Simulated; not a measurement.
# SiC/BP/Cd: a contact from a semiconductor to a metal, part 2 of 6

Is SiC/BP/Cd a contact for electrons or for holes? The semiconductor is SiC zinc blende(111), undoped, with its far face capped by hydrogen, and the metal is Cd hcp(0001), with BP zinc blende(111) between them (whole bilayers). After relaxation the nearest pair at the metal is Cd–B at 2.79 Å, at a slant. The common net has a side of 3.097 Å, which strains the semiconductor by +0.0 %, the layer between by -3.7 % and the metal by +2.2 %, against typed lattice constants near PBE's. The first steps treat the bulk crystals alone.

PBE DFT, plane waves, PAW files (the session's first sound run).

So far. Step 2 (Layer spacing of the electrode, 6 atoms, electrode SiC …): Little changed from the start: no atom moved by 0.005 Å and no cell edge by 0.1 %.

### 3. The strained electrode, 2 atoms, electrode Cd hcp(0001)

System of this step: Cd. It takes space group P6_3/mmc (No. 194, hexagonal). The conventional cell has a = 3.097 Å, b = 3.097 Å, c = 5.612 Å, α = 90.00°, β = 90.00°, γ = 120.00°. Nearest to Cd lie 12 Cd at 3.10 to 3.33 Å.

The electrode is held to the junction's net and relaxed along the normal; its spacing is used for the ideal lead layers.

input.yaml

```yaml
crystal:
  lattice:
    - [3.097, 0.0, 0.0]
    - [-1.5485, 2.6820806755, 0.0]
    - [0.0, 0.0, 5.6117722772]
  atoms:
    - { symbol: Cd, position: [0.0, 0.0, 0.0] }
    - { symbol: Cd, position: [0.3333333333, 0.6666666667, 0.5] }
kpoints:
  mp_grid: { grid: [12, 12, 6] }
scf:
  occupations: { method: fermi_dirac, width: 0.1 }
  max_iter: 150
hamiltonian:
  xc: pbe
relax:
  f_tol: 0.01
  max_steps: 40
  cell: { fix: [a, b, angles] }
```

Started as:

```
dft run input.yaml --threads 4 --pin off --max-ram 16384MiB --backend cpu --events-out ev --progress --plain --runs-dir out
```

Numbers of over 12 decimals in the logs are rounded to 6 here.

The log of the run:

```text
[...]
Crystal: 2 atoms, lattice volume = 46.614 Å³
Basis set: ecut = 420 eV, 907 PW (Γ), exchange–correlation on 48×48×80 points (8 copies of the dense FFT grid, shifted against one another)
Bands: 24, of which v1, the nominal top of the filled ones, is band 20 counted from 1 (19 counted from 0)
Symmetry: 24 space group operations
[...]
k-points: 76 of 864
[...]
SCF iter   1: F=—  HF=-16508.894528 eV  |F-HF|=—  |Δ(HF+E_count)|=         —  Δρ=6.00e-4  dr2=1.10e-4  ethr=1.77e-3  ⟨swp⟩=5.6  Hψ=6995  notcnv=0
[...]
SCF iter   6: F=-16508.895151 eV  HF=-16508.895151 eV  |F-HF|=7.64e-11  |Δ(HF+E_count)|=   3.71e-8  Δρ=2.66e-6  dr2=2.79e-9  ethr=1.00e-10  ⟨swp⟩=1.9  Hψ=6083  notcnv=0
SCF 1 converged in 6 iterations: F = -16508.895151 eV  dr2 = 2.79e-9
[...]
relax step   1: F+E_penalty+E_count = -16508.89515131 eV  Δ(F+E_penalty+E_count) = +0.000e0 eV  max|allowed force component| = 1.295e-16 eV/Å  Δτ_max = 0.0000 Å  P = -0.816 GPa  Ω = 46.614 Å³  fix = [a, b, alpha, beta, gamma]  reactions: a -1.506, b -1.506 GPa  (6 SCF iters, dr2 threshold 1.00e-7 eV, accepted)
Crystal: 2 atoms, lattice volume = 46.876 Å³
Basis set: ecut = 420 eV, 919 PW (Γ), exchange–correlation on 48×48×80 points (8 copies of the dense FFT grid, shifted against one another)
[...]
SCF iter   4: F=-16508.895924 eV  HF=-16508.895924 eV  |F-HF|=2.43e-8  |Δ(HF+E_count)|=   9.10e-8  Δρ=1.12e-5  dr2=6.11e-8  ethr=5.00e-10  ⟨swp⟩=2.2  Hψ=6456  notcnv=0
SCF 2 converged in 4 iterations: F = -16508.895924 eV  dr2 = 6.11e-8
relax step   2: F+E_penalty+E_count = -16508.89592359 eV  Δ(F+E_penalty+E_count) = -7.723e-4 eV  max|allowed force component| = 1.110e-16 eV/Å  Δτ_max = 0.0000 Å  P = -1.009 GPa  Ω = 46.876 Å³  energy of the carried Pulay correction = -9.728e-5 eV  fix = [a, b, alpha, beta, gamma]  reactions: a -1.760, b -1.760 GPa  (4 SCF iters, dr2 threshold 2.00e-7 eV, accepted)
Crystal: 2 atoms, lattice volume = 48.684 Å³
Basis set: ecut = 420 eV, 943 PW (Γ), exchange–correlation on 48×48×80 points (8 copies of the dense FFT grid, shifted against one another)
[...]
SCF iter   5: F=-16508.894233 eV  HF=-16508.894233 eV  |F-HF|=6.37e-9  |Δ(HF+E_count)|=   2.50e-7  Δρ=1.68e-5  dr2=9.76e-8  ethr=5.00e-10  ⟨swp⟩=2.4  Hψ=6445  notcnv=0
SCF 3 converged in 5 iterations: F = -16508.894233 eV  dr2 = 9.76e-8
relax step   3: F+E_penalty+E_count = -16508.89423292 eV  Δ(F+E_penalty+E_count) = +1.691e-3 eV  max|allowed force component| = 7.401e-17 eV/Å  Δτ_max = 0.0000 Å  P = -2.146 GPa  Ω = 48.684 Å³  energy of the carried Pulay correction = -7.448e-4 eV  fix = [a, b, alpha, beta, gamma]  (5 SCF iters, dr2 threshold 2.00e-7 eV, rejected (line search))
[...]
relax step   4: F+E_penalty+E_count = -16508.89705139 eV  Δ(F+E_penalty+E_count) = -1.128e-3 eV  max|allowed force component| = 3.701e-17 eV/Å  Δτ_max = 0.0000 Å  P = -1.478 GPa  Ω = 47.558 Å³  energy of the carried Pulay correction = -3.460e-4 eV  fix = [a, b, alpha, beta, gamma]  reactions: a -2.273, b -2.273 GPa  (8 SCF iters, accepted)
[...]
relax step   5: F+E_penalty+E_count = -16508.89705436 eV  Δ(F+E_penalty+E_count) = -2.979e-6 eV  max|allowed force component| = 7.401e-17 eV/Å  Δτ_max = 0.0000 Å  P = -1.565 GPa  Ω = 47.693 Å³  energy of the carried Pulay correction = -3.947e-4 eV  fix = [a, b, alpha, beta, gamma]  reactions: a -2.352, b -2.352 GPa  (4 SCF iters, dr2 threshold 3.13e-8 eV, accepted)
[...]
SCF iter   6: F=-16508.897423 eV  HF=-16508.897423 eV  |F-HF|=3.64e-12  |Δ(HF+E_count)|=  3.64e-12  Δρ=4.27e-8  dr2=6.86e-13  ethr=1.00e-12  ⟨swp⟩=5.0  Hψ=6510  notcnv=0
SCF 6 converged in 6 iterations: F = -16508.897423 eV  dr2 = 6.86e-13
relax step   6: F+E_penalty+E_count = -16508.89742338 eV  Δ(F+E_penalty+E_count) = -3.690e-4 eV  max|allowed force component| = 6.939e-17 eV/Å  Δτ_max = 0.0000 Å  P = -1.569 GPa  Ω = 47.693 Å³  fix = [a, b, alpha, beta, gamma]  reactions: a -2.354, b -2.354 GPa  stress off target by 1.79e-3 GPa on what of the cell is left free  SCF on the basis re-selected at this cell (its energy is not comparable with the rows above)  (6 SCF iters)
basis re-selected at this cell: Δ(F+E_penalty+E_count) = -3.690e-4 eV, ΔP = -0.004 GPa vs the last step (what re-selecting the basis moved, of the pressure what is left beyond the Pulay correction that the steps carried, after the strain that the cell walked since its last selection, with what the two solves' SCF thresholds leave and, on support functions, any second-order correction that the steps lacked; it is no m [...]
SCF converged after 6 iterations
Free energy (F): -16508.897423 eV
[...]
Internal energy: -16508.871415 eV  (E = F + TS)
E sigma→0 (E₀):  -16508.884419 eV
Entropy (-TS):   -0.026008 eV (-13.004 meV/atom)
Fermi energy:    12.956690 eV
[...]
--- Stress (GPa, compression-positive) ---
       -2.354364      -0.000000       0.000000
        0.000000      -2.354364       0.000000
        0.000000       0.000000       0.001790
  P = ⅓ Tr σ = -1.5690 GPa (-15.690 kbar)
--- Relaxed structure (5 steps of the walk, 4 accepted, 1 SCFs on fresh bases) ---
[...]
cell:  # Å, volume = 47.6933 Å³
    - [3.097000, 0, 0.0]
    - [-1.548500, 2.682081, 0.0]
    - [0.0, 0.0, 5.741746]
  atoms:
    - { symbol: Cd, position: [9.251858539620045e-18, -5.088522196306338e-17, 0.0] }
    - { symbol: Cd, position: [0.333333, 0.666667, 0.5] }
```

Elapsed: 5.6 s, on 4 threads of Arm Neoverse V1, shared host; peak memory 0.38 GiB.

Relaxation path:

```
step  energy less that of the first step (eV)  largest force component (eV/Å)  pressure (GPa)  volume (Å³)
   1                                   0.0000                          0.0000           -0.82        46.61
   2                                  -0.0008                          0.0000           -1.01        46.88
   3                                   0.0009                          0.0000           -2.15        48.68
   4                                  -0.0019                          0.0000           -1.48        47.56
   5                                  -0.0019                          0.0000           -1.57        47.69
  6*                                  -0.0023                          0.0000           -1.57        47.69
```

Relaxation steps marked * repeat the geometry before them on a plane-wave basis chosen anew for their cell, so energy and pressure can jump there. Relaxation step 3 was tried and not accepted.

The run keeps the 24 symmetry operations that it works with, so distortions that break them were not tested.

```
conventional cell, symmetrised  before  after  change
                         a (Å)   3.097  3.097  -0.0 %
                         b (Å)   3.097  3.097  -0.0 %
                         c (Å)   5.612  5.742  +2.3 %
              volume (Å³/atom)   23.31  23.85  +2.3 %
```

Final coordinates:

```xyz
2
Lattice="3.0970 0.0000 0.0000 -1.5485 2.6821 0.0000 0.0000 0.0000 5.7417" Properties=species:S:1:pos:R:3 pbc="T T T"
Cd    0.0000    0.0000    0.0000
Cd    0.0000    1.7881    2.8709
```

This step gave:

```yaml
free_energy: -16508.8974 eV
fermi_energy: 12.96 eV
pressure: -1.569 GPa
```

The cell grew by 2.3 % in volume.

### 4. Relaxation

System of this step: SiC/BP/Cd. The cell holds 18 atoms: 3 C, 3 Si, 3 P, 3 B, 5 Cd and 1 H. Cell: a = 3.097 Å, b = 3.097 Å, c = 42.703 Å, α = 90.0°, β = 90.0°, γ = 120.0°. Vacuum lies along c.

The bonds at the contact set its dipole, and with it the barrier heights, so the interface is relaxed first in a short slab. The dipole correction removes the field between the unlike outer faces.

input.yaml

```yaml
crystal:
  lattice:
    - [3.097, 0.0, 0.0]
    - [-1.5485, 2.6820806755, 0.0]
    - [0.0, 0.0, 42.7027776715]
  atoms:
    - { symbol: C, position: [0.0, 0.0, 0.1873414433] }
    - { symbol: Si, position: [0.33333333, 0.66666667, 0.202146494] }
    - { symbol: C, position: [0.33333333, 0.66666667, 0.2465616464] }
    - { symbol: Si, position: [0.66666667, 0.33333333, 0.2613666971] }
    - { symbol: C, position: [0.66666667, 0.33333333, 0.3057818495] }
    - { symbol: Si, position: [0.0, 0.0, 0.3205869002] }
    - { symbol: P, position: [0.0, 0.0, 0.3728083275] }
    - { symbol: B, position: [0.33333333, 0.66666667, 0.3885902131] }
    - { symbol: P, position: [0.33333333, 0.66666667, 0.4359358696] }
    - { symbol: B, position: [0.66666667, 0.33333333, 0.4517177551] }
    - { symbol: P, position: [0.66666667, 0.33333333, 0.4990634117] }
    - { symbol: B, position: [0.0, 0.0, 0.5148452972] }
    - { symbol: Cd, position: [0.33333333, 0.66666667, 0.5498291773] }
    - { symbol: Cd, position: [0.66666667, 0.33333333, 0.6155365222] }
    - { symbol: Cd, position: [0.33333333, 0.66666667, 0.681243867] }
    - { symbol: Cd, position: [0.66666667, 0.33333333, 0.7469512119] }
    - { symbol: Cd, position: [0.33333333, 0.66666667, 0.8126585567] }
    - { symbol: H, position: [0.0, 0.0, 0.1615819948] }
kpoints:
  mp_grid: { grid: [8, 8, 1] }
scf:
  occupations: { method: fermi_dirac, width: 0.1 }
  max_iter: 150
hamiltonian:
  xc: pbe
efield:
  axis: 3
  dipole_correction: true
relax:
  f_tol: 0.04
  max_steps: 60
output:
  forces: true
```

The log of the run:

```text
[...]
Crystal: 18 atoms, lattice volume = 354.707 Å³
Basis set: ecut = 420 eV, 6899 PW (Γ), exchange–correlation on 48×48×576 points (8 copies of the dense FFT grid, shifted against one another)
Bands: 93, of which v1, the nominal top of the filled ones, is band 75 counted from 1 (74 counted from 0)
Symmetry: 6 space group operations
[...]
k-points: 10 of 64 (time reversal used)
[...]
SCF iter   1: F=—  HF=-46684.322866 eV  |F-HF|=—  |Δ(HF+E_count)|=         —  Δρ=3.40e-3  dr2=9.77e-1  ethr=1.77e-3  p=-0.069 e·Å  D=-3.53e-2 V/Å  ΔV_dip=1.51 eV  dr2_dipole=5.22e-1  V_vac-E_F(+/−)=3.73/2.23 eV  ⟨swp⟩=9.9  Hψ=4656  notcnv=0  defer=13
efield: sawtooth ramp at fractional position 0.9371 (placed from the atoms, in the widest stretch of the axis that holds none; the zero of the levels goes with the place), width 0.1000; the density the first Hamiltonian is built on has a dipole p = -0.069 e·Å; the dipole correction subtracts the counter field D = -3.53e-2 V/Å, which shifts the + side's vacuum level by +1.51 eV against the − side's; the planar-averaged density in the ramp window peaks in size at 8.3e-5 e/Å³
[...]
SCF iter   2: F=—  HF=-46684.352351 eV  |F-HF|=—  |Δ(HF+E_count)|=   2.95e-2  Δρ=4.34e-3  dr2=6.66e-1  ethr=6.56e-4  p=-0.018 e·Å  D=-8.98e-3 V/Å  ΔV_dip=0.38 eV  dr2_dipole=6.92e-2  V_vac-E_F(+/−)=3.81/3.43 eV  ⟨swp⟩=3.3  Hψ=1392  notcnv=0  defer=52
[...]
SCF iter   7: F=-46684.282950 eV  HF=-46684.282951 eV  |F-HF|=8.37e-7  |Δ(HF+E_count)|=   4.92e-6  Δρ=1.71e-5  dr2=2.33e-6  ethr=2.68e-8  p=-0.066 e·Å  D=-3.35e-2 V/Å  ΔV_dip=1.43 eV  dr2_dipole=2.93e-9  V_vac-E_F(+/−)=3.78/2.36 eV  ⟨swp⟩=5.0  Hψ=3104  notcnv=0
WARN: efield: at this solve's end the planar-averaged density reaches 2.40e-5 e/Å³ inside the ramp window [0.9137, 0.0605] (bound 1e-5 e/Å³); the window's nearer edge stands 4.31 Å from this solve's nearest atom along the axis. Its work functions, free energy, forces, stress, dipole, levels and responses can be off, and this figure does not tell by how much. A short vacuum, a low `basis.ecutwfc` or `basis.ecutrho_ratio` and negative occupations (`scf.occupations.method`) can put density there. See the manual's quickstart, § The vacuum guard
SCF 1 converged in 7 iterations: F = -46684.282950 eV  dr2 = 2.33e-6
[...]
relax step   1: F+E_penalty+E_count = -46684.28294987 eV  Δ(F+E_penalty+E_count) = +0.000e0 eV  max|allowed force component| = 4.054e0 eV/Å  Δτ_max = 0.0000 Å  (7 SCF iters, dr2 threshold 4.00e-5 eV, accepted)
[...]
SCF iter   1: F=—  HF=-46685.085220 eV  |F-HF|=—  |Δ(HF+E_count)|=         —  Δρ=4.74e-3  dr2=4.63e-1  ethr=3.00e-4  p=-0.066 e·Å  D=-3.35e-2 V/Å  ΔV_dip=1.43 eV  dr2_dipole=1.07e-2  V_vac-E_F(+/−)=3.82/2.39 eV  ⟨swp⟩=1.3  Hψ=3602  notcnv=0  defer=47
efield: sawtooth ramp at fractional position 0.9371 (handed on by an earlier solve), width 0.1000; the density the first Hamiltonian is built on has a dipole p = -0.066 e·Å; the dipole correction subtracts the counter field D = -3.35e-2 V/Å, which shifts the + side's vacuum level by +1.43 eV against the − side's; the planar-averaged density in the ramp window peaks in size at 2.4e-5 e/Å³
[...]
SCF iter   2: F=—  HF=-46685.066076 eV  |F-HF|=—  |Δ(HF+E_count)|=   1.91e-2  Δρ=2.49e-3  dr2=7.89e-2  ethr=3.00e-4  p=-0.092 e·Å  D=-4.68e-2 V/Å  ΔV_dip=2.00 eV  dr2_dipole=9.78e-4  V_vac-E_F(+/−)=3.75/1.76 eV  ⟨swp⟩=3.2  Hψ=1637  notcnv=0  defer=48
[...]
SCF iter   5: F=-46685.049150 eV  HF=-46685.049172 eV  |F-HF|=2.26e-5  |Δ(HF+E_count)|=   3.79e-5  Δρ=7.37e-5  dr2=2.90e-5  ethr=6.71e-8  p=-0.073 e·Å  D=-3.73e-2 V/Å  ΔV_dip=1.59 eV  dr2_dipole=7.56e-6  V_vac-E_F(+/−)=3.76/2.17 eV  ⟨swp⟩=3.6  Hψ=3956  notcnv=0
[...]
SCF 2 converged in 5 iterations: F = -46685.049150 eV  dr2 = 2.90e-5
[...]
relax step   2: F+E_penalty+E_count = -46685.04914986 eV  Δ(F+E_penalty+E_count) = -7.662e-1 eV  max|allowed force component| = 1.640e0 eV/Å  Δτ_max = 0.1949 Å  (5 SCF iters, dr2 threshold 1.00e-4 eV, accepted)
[...]
SCF iter   6: F=-46685.311388 eV  HF=-46685.311391 eV  |F-HF|=2.61e-6  |Δ(HF+E_count)|=   2.02e-6  Δρ=2.04e-5  dr2=4.09e-6  ethr=2.75e-8  p=-0.080 e·Å  D=-4.07e-2 V/Å  ΔV_dip=1.74 eV  dr2_dipole=1.99e-7  V_vac-E_F(+/−)=3.77/2.03 eV  ⟨swp⟩=4.0  Hψ=2771  notcnv=0
[...]
SCF 3 converged in 6 iterations: F = -46685.311388 eV  dr2 = 4.09e-6
relax step   3: F+E_penalty+E_count = -46685.31138797 eV  Δ(F+E_penalty+E_count) = -2.622e-1 eV  max|allowed force component| = 5.284e-1 eV/Å  Δτ_max = 0.1948 Å  (6 SCF iters, dr2 threshold 1.00e-4 eV, accepted)
[...]
relax step   4: F+E_penalty+E_count = -46685.36890853 eV  Δ(F+E_penalty+E_count) = -5.752e-2 eV  max|allowed force component| = 8.996e-2 eV/Å  Δτ_max = 0.2000 Å  (6 SCF iters, dr2 threshold 2.90e-5 eV, accepted)
SCF iter   1: F=—  HF=-46685.369370 eV  |F-HF|=—  |Δ(HF+E_count)|=         —  Δρ=4.53e-4  dr2=1.32e-3  ethr=3.63e-6  p=-0.085 e·Å  D=-4.32e-2 V/Å  ΔV_dip=1.84 eV  dr2_dipole=1.42e-5  V_vac-E_F(+/−)=3.88/2.04 eV  ⟨swp⟩=4.1  Hψ=2109  notcnv=0  defer=56
[...]
SCF iter   6: F=-46685.369689 eV  HF=-46685.369689 eV  |F-HF|=2.50e-9  |Δ(HF+E_count)|=  8.00e-11  Δρ=2.03e-6  dr2=3.57e-8  ethr=6.71e-11  p=-0.085 e·Å  D=-4.31e-2 V/Å  ΔV_dip=1.84 eV  dr2_dipole=1.13e-9  V_vac-E_F(+/−)=3.87/2.03 eV  ⟨swp⟩=5.0  Hψ=3194  notcnv=0
[...]
SCF 5 converged in 6 iterations: F = -46685.369689 eV  dr2 = 3.57e-8
relax step   5: F+E_penalty+E_count = -46685.36968939 eV  Δ(F+E_penalty+E_count) = -7.809e-4 eV  max|allowed force component| = 1.027e-2 eV/Å  Δτ_max = 0.0217 Å  (6 SCF iters, accepted)
SCF converged after 6 iterations
Free energy (F): -46685.369689 eV
[...]
Internal energy: -46685.290270 eV  (E = F + TS)
E sigma→0 (E₀):  -46685.329980 eV
Entropy (-TS):   -0.079419 eV (-4.412 meV/atom)
Fermi energy:    7.552615 eV
Dipole field:    D = -0.043102 V/Å  (p = -0.084491 e·Å, saw-weighted, corrected)
Work function:   Φ+ = 3.8704 eV   Φ− = 2.0302 eV
Levels:          The Fermi level and band energies are counted from a zero that moves with the ramp; work functions are not
Vacuum region:   at the solve's end the planar-averaged density reaches 1.35e-5 e/Å³ inside the ramp window [0.9137, 0.0605] (bound 1e-5 e/Å³)
[...]
--- Forces (eV/Å), atoms counted from 1 ---
  atom   1  C      0.00000000    -0.00000000    -0.00234471
  atom   2  Si     0.00000000     0.00000000     0.00050631
  atom   3  C      0.00000000    -0.00000000     0.00337784
  atom   4  Si     0.00000000     0.00000000    -0.01027063
  atom   5  C      0.00000000    -0.00000000     0.00165159
  atom   6  Si     0.00000000     0.00000000     0.00561220
  atom   7  P     -0.00000000    -0.00000000    -0.00538422
  atom   8  B      0.00000000     0.00000000     0.00542296
  atom   9  P      0.00000000    -0.00000000    -0.00383160
  atom  10  B      0.00000000     0.00000000     0.00020048
  atom  11  P      0.00000000    -0.00000000    -0.00267390
  atom  12  B      0.00000000     0.00000000     0.00305130
  atom  13  Cd     0.00000000     0.00000000     0.00132977
  atom  14  Cd    -0.00000000    -0.00000000    -0.00016815
  atom  15  Cd    -0.00000000     0.00000000    -0.00004054
  atom  16  Cd     0.00000000    -0.00000000    -0.00085117
  atom  17  Cd     0.00000000     0.00000000     0.00214984
  atom  18  H      0.00000000     0.00000000     0.00220311
  max |Σ_I F_I| component: 5.95e-5 eV/Å
--- Relaxed structure (5 steps of the walk, 5 accepted, 0 SCFs on fresh bases) ---
  F+E_penalty+E_count = -46685.36968939 eV   max|allowed force component| = 1.027e-2 eV/Å
  atoms:
    - { symbol: C, position: [1.455948337896899e-17, -1.8570022849135968e-17, 0.187423] }
    - { symbol: Si, position: [0.333333, 0.666667, 0.201338] }
    - { symbol: C, position: [0.333333, 0.666667, 0.245810] }
    - { symbol: Si, position: [0.666667, 0.333333, 0.260299] }
    - { symbol: C, position: [0.666667, 0.333333, 0.305133] }
    - { symbol: Si, position: [1.1330317184582096e-17, -1.949264176181794e-17, 0.319102] }
    - { symbol: P, position: [1.4504216772808302e-17, -1.8585813308039025e-17, 0.372863] }
    - { symbol: B, position: [0.333333, 0.666667, 0.388747] }
    - { symbol: P, position: [0.333333, 0.666667, 0.434936] }
    - { symbol: B, position: [0.666667, 0.333333, 0.450695] }
    - { symbol: P, position: [0.666667, 0.333333, 0.497084] }
    - { symbol: B, position: [8.681744647383186e-18, -2.0249376772446197e-17, 0.512076] }
    - { symbol: Cd, position: [0.333333, 0.666667, 0.562105] }
    - { symbol: Cd, position: [0.666667, 0.333333, 0.622372] }
    - { symbol: Cd, position: [0.333333, 0.666667, 0.682344] }
    - { symbol: Cd, position: [0.666667, 0.333333, 0.743092] }
    - { symbol: Cd, position: [0.333333, 0.666667, 0.807608] }
    - { symbol: H, position: [1.4261846805329305e-17, -1.8655061870175878e-17, 0.161519] }
```

Elapsed: 37 s, on 4 threads; peak memory 1.1 GiB; 2.4 min of CPU time.

Step by step:

```
step  energy less that of the first step (eV)  largest force component (eV/Å)
   1                                   0.0000                          4.0540
   2                                  -0.7662                          1.6401
   3                                  -1.0284                          0.5284
   4                                  -1.0860                          0.0900
   5                                  -1.0867                          0.0103
```

Forces are held to the 6 operations that the run works with; a distortion that breaks them can't arise in this run.

The atoms that moved most (Å):

```
atom     dx     dy      dz  length
Cd13  0.000  0.000   0.524   0.524
Cd14  0.000  0.000   0.292   0.292
Cd17  0.000  0.000  -0.216   0.216
Cd16  0.000  0.000  -0.165   0.165
 B12  0.000  0.000  -0.118   0.118
 P11  0.000  0.000  -0.085   0.085
 Si6  0.000  0.000  -0.063   0.063
Cd15  0.000  0.000   0.047   0.047
```

This step gave:

| Property | Result |
| --- | --- |
| free energy | -46685.3697 eV |
| Fermi energy | 7.553 eV |

The largest force component on a free atom ends at 0.010 eV/Å. At one or more of this run's solves the program warned of density in the dipole ramp over its bound, where dipole, forces and levels can be off.

(Continued in part 3 of 6.)

[Logs are printed without paths, hosts, clocks, repeated set-up lines and the standing remarks that a program may print on its own settings, such as how far it seeks lower states.]

[Hosts, paths, dates, database ids (printed as entryN), source tags and the programs' standing remarks are cut or masked in the printed files.]
